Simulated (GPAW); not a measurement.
Entries from a set of simulations; values are calculated unless marked as measured.

```
! title: Conductance along a series: a Sb chain with one atom pushed aside at constant bond length
! method: GPAW LCAO, PAW setups; Landauer transmission from Green's functions with principal layers (ASE), zero bias
! program: GPAW 26.7.0
! settings of one run: offset 0.3 Å, DZP basis, PBE, grid spacing 0.2 Å, smearing width 0.1 eV, energies (-2, 2, 0.05) eV, broadening 0.0001 eV, 20 k-points along the leads, period 5.5 Å, temperature 500 K, bias (0.1, 0.2, 0.5, 1, 1.5, 2) V
! cost: 5 runs, 1.7 min in all on 1 thread of Arm Neoverse V2, shared host (the runs of this entry)
! notes: The geometry was built from estimated bond lengths and not relaxed, so the numbers describe this model structure. The run had no spin polarisation, so a magnetic state, which chains and small molecules with open shells often have, wasn’t tested. Spin-orbit coupling is left out, which matters for the heavy atoms here. The currents use the zero-bias T(E) throughout, which holds only while the bias is small against the distance to the nearest feature.
! conductance, first and last member: 3.00 and 2.80 G₀
! largest and smallest: 3.00 and 2.80 G₀
CELL_PARAMETERS angstrom
9.00000 0.00000 0.00000
0.00000 9.00000 0.00000
0.00000 0.00000 24.71717
ATOMIC_POSITIONS crystal
Sb 0.50000 0.50000 0.05563
Sb 0.50000 0.50000 0.16689
Sb 0.50000 0.50000 0.27815
Sb 0.50000 0.50000 0.38941
Sb 0.53333 0.50000 0.50000
Sb 0.50000 0.50000 0.61059
Sb 0.50000 0.50000 0.72185
Sb 0.50000 0.50000 0.83311
Sb 0.50000 0.50000 0.94437
```

[Logs are printed without paths, hosts, clocks, repeated set-up lines and the standing remarks that a program may print on its own settings, such as how far it seeks lower states.]

[Hosts, paths, dates, database ids (printed as entryN), source tags and the programs' standing remarks are cut or masked in the printed files.]
